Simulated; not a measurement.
```json
{"subject": "Cs3Tl: relaxing a made-up structure", "lattice_ang": [[-3.4573, 3.4573, 5.8105], [3.4573, -3.4573, 5.8105], [3.4573, 3.4573, -5.8105]], "atoms": [["Tl", 1.0, 0.0, 1.0], ["Cs", 0.5, 0.5, 1.0], ["Cs", 0.25, 0.75, 0.5], ["Cs", 0.75, 0.25, 0.5]], "method": "DFT, PBE, plane-wave PAW, files of the set soft_1, scalar-relativistic, no spin, cell and ions relaxed at zero pressure; PAW set soft_1", "program": "unnamed code", "settings": "cutoff 420 eV, 6×6×6 k-mesh, Fermi-Dirac occupations, smearing width 0.05 eV, PAW set soft 1", "cost": "1 run, 29 s in all on 4 threads of Arm Neoverse V1, shared host (the runs of this entry)", "notes": "Spin-orbit coupling is left out, which can matter for elements this heavy.", "results": {"space_group_relaxed": "I4/mmm", "conventional_cell": "a = 6.915, b = 6.915, c = 11.621 Å; α = 90.0°, β = 90.0°, γ = 90.0°", "volume_per_atom": "69.45 Å³ (guess 79.44)"}}
```

```json
{"subject": "Cs3Tl, from a guessed structure to a relaxed one", "lattice_ang": [[6.6595, 0.0, -0.0], [0.0, 6.6595, 0.0], [-0.0, 0.0, 6.6595]], "atoms": [["Tl", 0.0, 1.0, 0.0], ["Cs", 0.5, 0.5, 0.0], ["Cs", 0.5, 0.0, 0.5], ["Cs", 1.0, 0.5, 0.5]], "method": "DFT, PBE, plane-wave PAW, files of the set soft_1, scalar-relativistic, no spin, cell and ions relaxed at zero pressure; PAW set soft_1", "program": "unnamed code", "settings": "cutoff 420 eV, 4×4×4 k-mesh, Fermi-Dirac occupations, smearing width 0.05 eV, PAW set soft 1", "cost": "1 run, 7.5 s in all on 4 threads of Arm Neoverse V1, shared host (the runs of this entry)", "notes": "Spin-orbit coupling is left out, which can matter for elements this heavy.", "results": {"space_group_relaxed": "Pm-3m", "conventional_cell": "a = 6.660, b = 6.660, c = 6.660 Å; α = 90.0°, β = 90.0°, γ = 90.0°", "volume_per_atom": "73.84 Å³ (guess 85.38)"}}
```

```json
{"subject": "A hypothetical structure for Cs3Tl", "lattice_ang": [[9.7515, 0.0, 0.0], [-4.8758, 8.445, 0.0], [0.0, 0.0, 7.1853]], "atoms": [["Tl", 0.6667, 0.3333, 0.25], ["Tl", 0.3333, 0.6667, 0.75], ["Cs", 0.3633, 0.1817, 0.75], ["Cs", 0.8183, 0.1817, 0.75], ["Cs", 0.8183, 0.6367, 0.75], ["Cs", 0.6367, 0.8183, 0.25], ["Cs", 0.1817, 0.8183, 0.25], ["Cs", 0.1817, 0.3633, 0.25]], "method": "DFT, PBE, plane-wave PAW, files of the set soft_1, scalar-relativistic, no spin, cell and ions relaxed at zero pressure; PAW set soft_1", "program": "unnamed code", "settings": "cutoff 420 eV, 3×3×4 k-mesh, Fermi-Dirac occupations, smearing width 0.05 eV, PAW set soft 1", "cost": "1 run, 55 s in all on 4 threads of Arm Neoverse V1, shared host (the runs of this entry)", "notes": "Spin-orbit coupling is left out, which can matter for elements this heavy.", "results": {"space_group_relaxed": "P6_3/mmc", "conventional_cell": "a = 9.752, b = 9.752, c = 7.185 Å; α = 90.0°, β = 90.0°, γ = 120.0°", "volume_per_atom": "73.97 Å³ (guess 86.04)"}}
```

[Logs are printed without paths, hosts, clocks, repeated set-up lines and the standing remarks that a program may print on its own settings, such as how far it seeks lower states.]

[Hosts, paths, dates, database ids (printed as entryN), source tags and the programs' standing remarks are cut or masked in the printed files.]
